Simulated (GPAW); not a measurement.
# Calculated records

### Near-edge structure at the As K edge of zinc-blende (AlAs)₁₋ₓ(InAs)ₓ at x = 0.75

The cell holds 16 atoms: 6 In, 8 As and 2 Al. Its edges and angles: a = 8.427 Å, b = 8.427 Å, c = 8.427 Å, α = 60.0°, β = 60.0°, γ = 60.0°. 16-atom zinc-blende cell, 6 of 8 Al sites taken by In at random, lattice constants typed for the ends and interpolated (Vegard), atoms relaxed.

* method: X-ray absorption from dipole matrix elements to empty bands, plane-wave PAW PBE (and 2 further levels or steps)
* program: GPAW 26.7.0
* settings of one run: absorber element As, edge K, core hole XCH, cutoff 400 eV, 3×3×3 k-mesh, smearing width 0.1 eV, charge keyword -1 e, hole distance 8.427 Å, k mesh spectrum 4×4×4, empty bands 216, core width tabulated 2.14 eV
* cost: 6 runs, 26 min in all on 4 MPI ranks of Arm Neoverse V2, shared host (the runs of this entry)
* absorber and edge: As K, atom 6 of the ground-state input (counted from 1)
* surroundings: 1 Al at 2.47 Å and 3 In at 2.61 Å (distorted tetrahedral)
* highest intensity below 24 eV: 3.2 eV above the zero, height 1.46

The As K edge of atom 6, with 1 Al at 2.47 Å and 3 In at 2.61 Å (distorted tetrahedral), has its highest intensity of the first 24 eV at 3.2 eV above the zero, 1.5 times the mean level of the first 20 eV (Gaussian full width 2.14 eV up to 4 eV, rising linearly to 3.5 eV at 25 eV). The script folds with a Gaussian, whereas the core hole's own line is a Lorentzian, so the onset is too steep and the first peak too high.

[Hosts, paths, dates, database ids (printed as entryN), source tags and the programs' standing remarks are cut or masked in the printed files.]

[Lists of maxima count a maximum above −3 eV only where it reaches 4 % of the highest in the window and stands out from its surroundings by 2 % of it (1.5 % where it reaches 55 %); shoulders and weaker maxima are passed over, and of the rest the first, up to two pre-edge ones and the few strongest are named.]
